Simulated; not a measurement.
**Phonon-limited resistivity of TiMn2 in the C11b ordering**

Question: is the lattice of TiMn2 in the C11b ordering stable, and if so, what are its coupling constant and resistivity?

Method: DFT PBEsol, scalar-relativistic, plane waves, PAW.

The structure was built from a prototype and need not be the compound's stable phase.

### 1. Set-up

The structure is tetragonal, space group I4/mmm (No. 139). Conventional cell: a = 3.038 Å, b = 3.038 Å, c = 9.114 Å, α = 90.00°, β = 90.00°, γ = 90.00°. Ti has 8 Mn at 2.63 Å nearest. Mn has 4 Ti at 2.63 Å and 4 Mn at 2.63 Å nearest. Farther neighbours are not listed.

Structure file:

```cif
data_structure
_symmetry_space_group_name_H-M 'P 1'
_symmetry_Int_Tables_number 1
_cell_length_a 3.0379
_cell_length_b 3.0379
_cell_length_c 5.0377
_cell_angle_alpha 72.452
_cell_angle_beta 72.452
_cell_angle_gamma 90.000
_cell_volume 42.05
loop_
_atom_site_label
_atom_site_type_symbol
_atom_site_fract_x
_atom_site_fract_y
_atom_site_fract_z
_atom_site_occupancy
Ti1 Ti 0.00000 0.00000 0.00000 1
Mn2 Mn 0.66667 0.66667 0.66667 1
Mn3 Mn 0.33333 0.33333 0.33333 1
```

### 2. A first look on a coarse mesh

One cheap point first: pressure, gap and cost.

File input.yaml:

```yaml
crystal:
  lattice:
    - [3.03786, 0.0, 0.0]
    - [0.0, 3.03786, 0.0]
    - [1.51893, 1.51893, 4.5568]
  atoms:
    - { symbol: Ti, position: [0.0, 0.0, 0.0] }
    - { symbol: Mn, position: [0.66666667, 0.66666667, 0.66666667], spin: 2.0 }
    - { symbol: Mn, position: [0.33333333, 0.33333333, 0.33333333], spin: 2.0 }
kpoints:
  mp_grid: { grid: [6, 6, 6] }
hamiltonian:
  xc: pbesol
scf:
  occupations: { method: gaussian, width: 0.1 }
  lower_state_search: "off"
output:
  forces: true
  stress: true
  eigenvalues: true
  populations: true
magnetization:
  spin_polarized: true
```

On the command line:

```
dft run input.yaml --threads 4 --pin off --max-ram 8192MiB --backend cpu --events-out ev --progress --plain --runs-dir out
```

Numbers of over 12 decimals in the logs are rounded to 6 here.

The log of the run:

```text
[the first part of the log is left out]
  E_nonlocal   = 486.869401
  E_hartree    = 1820.278845
  E_xc         = -322.941864
  E_vxc        = -412.363353  (∫ρ·V_xc dr)
  E_paw        = -3557.445934  (= ΣΔE_a)
  E_vpaw       = -757.703531  (= ΣTr[D̂ρ^β])
  E_aug_tail   = 0.000098  (compensation charges beyond the density's cutoff)
  E_ewald      = -5095.379498
  E_core_change = 0.478685  (= ΣΔE_core)
  E_smearing   = -0.017840  (= −TS)
  E_closure    = -0.000000  (closes the sum)
  Σ components = -10211.260871   (vs F -10211.260871, Δ=0.00e0)
--- Forces (eV/Å), atoms counted from 1 ---
  atom   1  Ti    -0.00000000     0.00000000     0.00000000
  atom   2  Mn     0.00000000     0.00000000    -0.98953585
  atom   3  Mn     0.00000000     0.00000000     0.98953585
  max |Σ_I F_I| component: 1.11e-16 eV/Å
--- Stress (GPa, compression-positive) ---
      -27.627336       0.000000       0.000000
        0.000000     -27.627336       0.000000
        0.000000       0.000000     -26.611788
  P = ⅓ Tr σ = -27.2888 GPa (-272.888 kbar)
--- Band table (eV; the first three rows and the last of 60) ---
  k-point 0 ↑: bands = ["-63.5044", "-63.4535", "-40.9787", "-32.3996", "-32.3840", "-32.3840", "-32.2706", "-32.2706", "-32.2602", "-17.3540", "-17.2129", "-17.2129", "8.3263", "12.6697", "12.7006", "12.9835", "13.3370", "14.6388", "14.6388", "14.6710", "15.4422", "15.4422", "16.0405", "16.3997", "16.7029", "17.1950", "17.1950", "18.3241"]
  k-point 1 ↑: bands = ["-63.5039", "-63.4540", "-40.9788", "-32.3946", "-32.3847", "-32.3847", "-32.2699", "-32.2699", "-32.2648", "-17.3553", "-17.2128", "-17.2128", "8.5584", "12.3599", "12.5428", "12.6228", "13.8194", "14.6057", "14.6057", "14.7223", "15.3467", "15.3467", "15.9505", "16.2930", "16.5862", "17.4460", "17.4460", "18.2560"]
  k-point 2 ↑: bands = ["-63.5029", "-63.4550", "-40.9791", "-32.3862", "-32.3862", "-32.3833", "-32.2753", "-32.2685", "-32.2685", "-17.3579", "-17.2126", "-17.2126", "9.2224", "11.4393", "12.3040", "12.3069", "14.4450", "14.5389", "14.5389", "14.8499", "15.2059", "15.2059", "15.7509", "16.1555", "16.2866", "17.9337", "17.9337", "18.0153"]
  k-point 29 ↓: bands = ["-63.4724", "-63.4705", "-40.9276", "-32.4544", "-32.4524", "-32.3343", "-32.3091", "-32.2934", "-32.2915", "-17.4299", "-17.4297", "-17.3059", "12.0731", "12.5653", "13.3992", "13.4973", "13.5864", "13.7094", "13.9046", "14.9875", "15.7725", "15.9369", "15.9784", "15.9980", "16.1949", "18.0893", "18.7900", "18.8747"]
--- Löwdin populations: 3 sites ---
  site symbol       q [e]    m [muB]
     0     Ti     11.7678     0.0000
     1     Mn     14.8572    -0.0000
     2     Mn     14.8572    -0.0000
  spilling = 0.012328 (of n_electrons = 42.000000)
```

Elapsed: 3.5 s, on 4 threads of Arm Neoverse V1, shared host; peak memory 0.37 GiB; 12 s of CPU time.

Numbers from this step:

```
pressure          : -27.29 GPa
volume per atom   : 14.02 Å³
metallic on mesh  : yes
gap on the k-mesh : 0 eV
```

The start is at -27 GPa on this mesh and has no gap.

### 3. Rough relaxation

Large forces or a large pressure at the start call for a first relaxation with loose thresholds.

File input.yaml:

```yaml
crystal:
  lattice:
    - [3.03786, 0.0, 0.0]
    - [0.0, 3.03786, 0.0]
    - [1.51893, 1.51893, 4.5568]
  atoms:
    - { symbol: Ti, position: [0.0, 0.0, 0.0] }
    - { symbol: Mn, position: [0.66666667, 0.66666667, 0.66666667] }
    - { symbol: Mn, position: [0.33333333, 0.33333333, 0.33333333] }
kpoints:
  mp_grid: { grid: [8, 8, 8] }
hamiltonian:
  xc: pbesol
scf:
  occupations: { method: gaussian, width: 0.1 }
output:
  forces: true
  stress: true
  eigenvalues: true
relax:
  adjacent_minimum: "off"
  f_tol: 0.05
  max_steps: 80
  cell: { stress_tol: 0.5 }
```

The log of the run:

```text
[...]
Crystal: 3 atoms, lattice volume = 42.053 Å³
Basis set: ecut = 420 eV, 779 PW (Γ), exchange–correlation on 48×48×72 points (8 copies of the dense FFT grid, shifted against one another)
Bands: 26, of which v1, the nominal top of the filled ones, is band 21 counted from 1 (20 counted from 0)
Symmetry: 16 space group operations
[...]
k-points: 59 of 512
[...]
SCF iter   1: F=—  HF=-10211.273214 eV  |F-HF|=—  |Δ(HF+E_count)|=         —  Δρ=2.48e-2  dr2=2.21e-1  ethr=1.77e-3  ⟨swp⟩=3.5  Hψ=4774  notcnv=0
[...]
SCF iter   7: F=-10211.247483 eV  HF=-10211.247483 eV  |F-HF|=3.68e-8  |Δ(HF+E_count)|=   1.04e-7  Δρ=1.15e-5  dr2=4.54e-8  ethr=2.38e-10  ⟨swp⟩=4.0  Hψ=6241  notcnv=0
SCF 1 converged in 7 iterations: F = -10211.247483 eV  dr2 = 4.54e-8
[...]
relax step   1: F+E_penalty+E_count = -10211.24748320 eV  Δ(F+E_penalty+E_count) = +0.000e0 eV  max|allowed force component| = 1.035e0 eV/Å  Δτ_max = 0.0000 Å  P = -27.124 GPa  Ω = 42.053 Å³  (7 SCF iters, dr2 threshold 1.00e-7 eV, accepted)
Crystal: 3 atoms, lattice volume = 36.247 Å³
Basis set: ecut = 420 eV, 699 PW (Γ), exchange–correlation on 48×48×72 points (8 copies of the dense FFT grid, shifted against one another)
[...]
iter 1 solved again at ethr=6.44e-4 eV; its pass at ethr=3.10e-3 eV (dr2=2.70e-1 eV) is discarded
[...]
SCF iter   7: F=-10211.945345 eV  HF=-10211.945345 eV  |F-HF|=1.50e-7  |Δ(HF+E_count)|=   7.96e-7  Δρ=2.25e-5  dr2=2.10e-7  ethr=7.14e-10  ⟨swp⟩=4.1  Hψ=6217  notcnv=0
SCF 2 converged in 7 iterations: F = -10211.945345 eV  dr2 = 2.10e-7
relax step   2: F+E_penalty+E_count = -10211.94534512 eV  Δ(F+E_penalty+E_count) = -6.979e-1 eV  max|allowed force component| = 2.097e-1 eV/Å  Δτ_max = 0.0536 Å  P = -3.748 GPa  Ω = 36.247 Å³  energy of the carried Pulay correction = +8.320e-4 eV  (7 SCF iters, dr2 threshold 3.00e-7 eV, accepted)
Crystal: 3 atoms, lattice volume = 35.451 Å³
Basis set: ecut = 420 eV, 691 PW (Γ), exchange–correlation on 48×48×72 points (8 copies of the dense FFT grid, shifted against one another)
[...]
SCF iter   6: F=-10211.953027 eV  HF=-10211.953027 eV  |F-HF|=1.27e-7  |Δ(HF+E_count)|=   2.92e-8  Δρ=2.42e-5  dr2=1.35e-7  ethr=7.14e-10  ⟨swp⟩=5.2  Hψ=6599  notcnv=0
SCF 3 converged in 6 iterations: F = -10211.953027 eV  dr2 = 1.35e-7
relax step   3: F+E_penalty+E_count = -10211.95302663 eV  Δ(F+E_penalty+E_count) = -7.682e-3 eV  max|allowed force component| = 7.112e-2 eV/Å  Δτ_max = 0.0124 Å  P = +1.549 GPa  Ω = 35.451 Å³  energy of the carried Pulay correction = +9.557e-4 eV  (6 SCF iters, dr2 threshold 3.00e-7 eV, accepted)
[...]
relax step   4: F+E_penalty+E_count = -10211.95447063 eV  Δ(F+E_penalty+E_count) = -1.444e-3 eV  max|allowed force component| = 8.226e-4 eV/Å  Δτ_max = 0.0031 Å  P = -0.024 GPa  Ω = 35.677 Å³  energy of the carried Pulay correction = +9.203e-4 eV  (6 SCF iters, dr2 threshold 3.00e-7 eV, accepted)
Basis set: ecut = 420 eV, 691 PW (Γ), exchange–correlation on 40×40×64 points (8 copies of the dense FFT grid, shifted against one another)
[...]
SCF iter   6: F=-10211.953333 eV  HF=-10211.953333 eV  |F-HF|=2.36e-11  |Δ(HF+E_count)|=  1.24e-10  Δρ=2.67e-7  dr2=2.78e-11  ethr=1.00e-12  ⟨swp⟩=2.1  Hψ=4715  notcnv=0
SCF 5 converged in 6 iterations: F = -10211.953333 eV  dr2 = 2.78e-11
relax step   5: F+E_penalty+E_count = -10211.95333342 eV  Δ(F+E_penalty+E_count) = +1.137e-3 eV  max|allowed force component| = 1.013e-3 eV/Å  Δτ_max = 0.0000 Å  P = -0.004 GPa  Ω = 35.677 Å³  stress off target by 1.13e-1 GPa  SCF on the basis re-selected at this cell (its energy is not comparable with the rows above)  (6 SCF iters)
basis re-selected at this cell: Δ(F+E_penalty+E_count) = +1.137e-3 eV, ΔP = +0.020 GPa vs the last step (what re-selecting the basis moved, of the pressure what is left beyond the Pulay correction that the steps carried, after the strain that the cell walked since its last selection, with what the two solves' SCF thresholds leave and, on support functions, any second-order correction that the steps lacked; it is no measure of the basis error at this ecutwfc). The dense FFT grid was sized anew with the basis: this SCF ran on 20×20×32 points, the steps before it on 24×24×36, so part of this shift can come from that change (see relax.cell in the input reference). [rest of the remark cut]
SCF converged after 6 iterations
Free energy (F): -10211.953333 eV
[...]
Internal energy: -10211.942743 eV  (E = F + TS)
E sigma→0 (E₀):  -10211.948038 eV
Entropy (-TS):   -0.010590 eV (-3.530 meV/atom)
Fermi energy:    18.881870 eV
[...]
--- Forces (eV/Å), atoms counted from 1 ---
  atom   1  Ti    -0.00000000     0.00000000     0.00000000
  atom   2  Mn     0.00000000     0.00000000    -0.00101349
  atom   3  Mn     0.00000000     0.00000000     0.00101349
  max |Σ_I F_I| component: 1.73e-18 eV/Å
--- Stress (GPa, compression-positive) ---
       -0.063180      -0.000000      -0.000000
       -0.000000      -0.063180      -0.000000
       -0.000000      -0.000000       0.113177
  P = ⅓ Tr σ = -0.0044 GPa (-0.044 kbar)
--- Band table (eV; the first three rows and the last of 59) ---
  k-point 0: bands = [... 17 lower, 17.6963, 17.7420, 17.7420, 18.8465, 18.8465, 19.7416, 20.0670, 20.1634, ... 1 higher]
  k-point 1: bands = [... 17 lower, 17.7249, 17.7290, 17.7290, 18.7388, 18.7388, 19.6793, 19.9986, 20.0681, ... 1 higher]
  k-point 2: bands = [... 17 lower, 17.6974, 17.6974, 17.8001, 18.5336, 18.5336, 19.5275, 19.7968, 19.8348, ... 1 higher]
  k-point 58: bands = [... 17 lower, 16.6543, 16.6543, 18.8493, 18.8493, 19.3329, 19.4816, 19.4986, 19.7775, ... 1 higher]
--- Relaxed structure (4 steps of the walk, 4 accepted, 1 SCFs on fresh bases) ---
  F+E_penalty+E_count = -10211.95333342 eV   max|allowed force component| = 1.013e-3 eV/Å   (the final SCF, on the basis selected at the relaxed cell)
  cell:  # Å, volume = 35.6772 Å³
    - [2.870237, 0, 0.0]
    - [0, 2.870237, 0.0]
    - [1.435119, 1.435119, 4.330668]
  atoms:
    - { symbol: Ti, position: [0, 0, 0.0] }
    - { symbol: Mn, position: [0.673564, 0.673564, 0.652872] }
    - { symbol: Mn, position: [0.326436, 0.326436, 0.347128] }
```

Elapsed: 5.9 s, on 4 threads; peak memory 0.4 GiB; 21 s of CPU time.

The steps of the relaxation:

```csv
step,energy less that of the first step (eV),largest force component (eV/Å),pressure (GPa),volume (Å³)
1,0.0000,1.0349,-27.12,42.05
2,-0.6979,0.2097,-3.75,36.25
3,-0.7055,0.0711,1.55,35.45
4,-0.7070,0.0008,-0.02,35.68
5*,-0.7059,0.0010,0.00,35.68
```

Relaxation steps marked * repeat the geometry before them on a plane-wave basis chosen anew for their cell, so energy and pressure can jump there.

The run keeps the 16 symmetry operations that it works with, so distortions that break them were not tested.

```csv
"conventional cell, symmetrised",before,after,change
a (Å),3.038,2.870,-5.5 %
b (Å),3.038,2.870,-5.5 %
c (Å),9.114,8.661,-5.0 %
volume (Å³/atom),14.02,11.89,-15.2 %
```

The atoms that moved most (Å, as changes of fractional coordinates times the final cell):

```
atom     dx     dy      dz  length
 Mn2  0.000  0.000  -0.060   0.060
 Mn3  0.000  0.000   0.060   0.060
```

Final coordinates:

```xyz
3
Lattice="2.8702 0.0000 0.0000 0.0000 2.8702 0.0000 1.4351 1.4351 4.3307" Properties=species:S:1:pos:R:3 pbc="T T T"
Ti    0.0000    0.0000    0.0000
Mn    2.8702    2.8702    2.8274
Mn    1.4351    1.4351    1.5033
```

This step gave:

* pressure: -0.004394 GPa
* volume per atom: 11.89 Å³

The largest force is now 0.0010 eV/Å and the largest stress component 0.11 GPa.

### 4. Relaxing cell and atoms

Lattice constant and positions set the bands and the force constants, so the cell is relaxed first.

input.yaml, the sections that differ from step 3:

```yaml
crystal:
  lattice:
    - [2.8702371276, 0.0, 0.0]
    - [0.0, 2.8702371276, 0.0]
    - [1.4351185638, 1.4351185638, 4.3306682453]
  atoms:
    - { symbol: Ti, position: [0.0, 0.0, 0.0] }
    - { symbol: Mn, position: [0.6735642386, 0.6735642386, 0.6528715228] }
    - { symbol: Mn, position: [0.3264357614, 0.3264357614, 0.3471284772] }
kpoints:
  mp_grid: { grid: [10, 10, 10] }
relax:
  adjacent_minimum: "off"
  f_tol: 0.005
  max_steps: 80
  cell: { stress_tol: 0.05 }
# hamiltonian, scf, output: as in step 3
```

The log of the run:

```text
[the first part of the log is left out]
  E_paw        = -3556.763295  (= ΣΔE_a)
  E_vpaw       = -756.196834  (= ΣTr[D̂ρ^β])
  E_aug_tail   = 0.000084  (compensation charges beyond the density's cutoff)
  E_ewald      = -5364.752578
  E_core_change = 0.478685  (= ΣΔE_core)
  E_smearing   = -0.011760  (= −TS)
  E_closure    = 0.000000  (closes the sum)
  Σ components = -10211.947433   (vs F -10211.947433, Δ=0.00e0)
--- Forces (eV/Å), atoms counted from 1 ---
  atom   1  Ti     0.00000000     0.00000000     0.00000000
[...]
-0.000000       0.001260      -0.000000
        0.000000      -0.000000      -0.006268
  P = ⅓ Tr σ = -0.0012 GPa (-0.012 kbar)
--- Band table (eV; the first three rows and the last of 102) ---
[...]
--- Relaxed structure (3 steps of the walk, 3 accepted, 1 SCFs on fresh bases) ---
[...]
cell:  # Å, volume = 35.6658 Å³
    - [2.869085, 0, 0]
    - [0, 2.869085, 0]
    - [1.434543, 1.434543, 4.332762]
  atoms:
    - { symbol: Ti, position: [0, 0, 0] }
    - { symbol: Mn, position: [0.673610, 0.673610, 0.652780] }
    - { symbol: Mn, position: [0.326390, 0.326390, 0.347220] }
```

Run time: 6.2 s. Hardware: 4 threads; peak memory 0.42 GiB.

Little changed from the start: no atom moved by 0.005 Å and no cell edge by 0.1 %.

This step gave:

* pressure: -0.001250 GPa

The largest force is now 0.0020 eV/Å and the largest stress component 0.0063 GPa.

### 5. Relaxing tightly for phonons

Phonons are second derivatives about the minimum, so the remaining forces must be small: the thresholds are tightened.

File input.yaml:

```yaml
crystal:
  lattice:
    - [2.8690850317, 0.0, 0.0]
    - [0.0, 2.8690850317, 0.0]
    - [1.4345425158, 1.4345425158, 4.3327619678]
  atoms:
    - { symbol: Ti, position: [0.0, 0.0, 0.0] }
    - { symbol: Mn, position: [0.6736099603, 0.6736099603, 0.6527800794] }
    - { symbol: Mn, position: [0.3263900397, 0.3263900397, 0.3472199206] }
kpoints:
  mp_grid: { grid: [12, 12, 12] }
hamiltonian:
  xc: pbesol
scf:
  occupations: { method: methfessel_paxton, width: 0.2 }
output:
  forces: true
  stress: true
  eigenvalues: true
relax:
  adjacent_minimum: "off"
  f_tol: 0.001
  max_steps: 60
  cell: { stress_tol: 0.01 }
```

The log of the run:

```text
[the first part of the log is left out]
  E_paw        = -3556.821215  (= ΣΔE_a)
  E_vpaw       = -756.300143  (= ΣTr[D̂ρ^β])
  E_aug_tail   = 0.000084  (compensation charges beyond the density's cutoff)
  E_ewald      = -5367.068644
  E_core_change = 0.478685  (= ΣΔE_core)
  E_smearing   = 0.004649  (= −TS)
  E_closure    = 0.000000  (closes the sum)
  Σ components = -10211.941805   (vs F -10211.941805, Δ=0.00e0)
--- Forces (eV/Å), atoms counted from 1 ---
  atom   1  Ti     0.00000000     0.00000000     0.00000000
[...]
P = ⅓ Tr σ = -0.0031 GPa (-0.031 kbar)
--- Band table (eV; the first three rows and the last of 163) ---
[...]
--- Relaxed structure (4 steps of the walk, 4 accepted, 1 SCFs on fresh bases) ---
[...]
cell:  # Å, volume = 35.6368 Å³
    - [2.867631, 3.3990808505168047e-19, 1.6546297285966886e-11]
    - [3.3990808505209243e-19, 2.867631, 1.6546297214736897e-11]
    - [1.433816, 1.433816, 4.333630]
  atoms:
    - { symbol: Ti, position: [0, 0, 0] }
    - { symbol: Mn, position: [0.673343, 0.673343, 0.653314] }
    - { symbol: Mn, position: [0.326657, 0.326657, 0.346686] }
```

It took 11 s on 4 threads; peak memory 0.46 GiB.

Little changed from the start: no atom moved by 0.005 Å and no cell edge by 0.1 %.

Numbers from this step:

* pressure: -0.003129 GPa
* volume per atom: 11.88 Å³

The largest force is now 1.5e-4 eV/Å and the largest stress component 0.0036 GPa, small enough for phonons.

(Part 1 of 4 ends here.)

[Logs are printed without paths, hosts, clocks, repeated set-up lines and the standing remarks that a program may print on its own settings, such as how far it seeks lower states.]

[Hosts, paths, dates, database ids (printed as entryN), source tags and the programs' standing remarks are cut or masked in the printed files.]
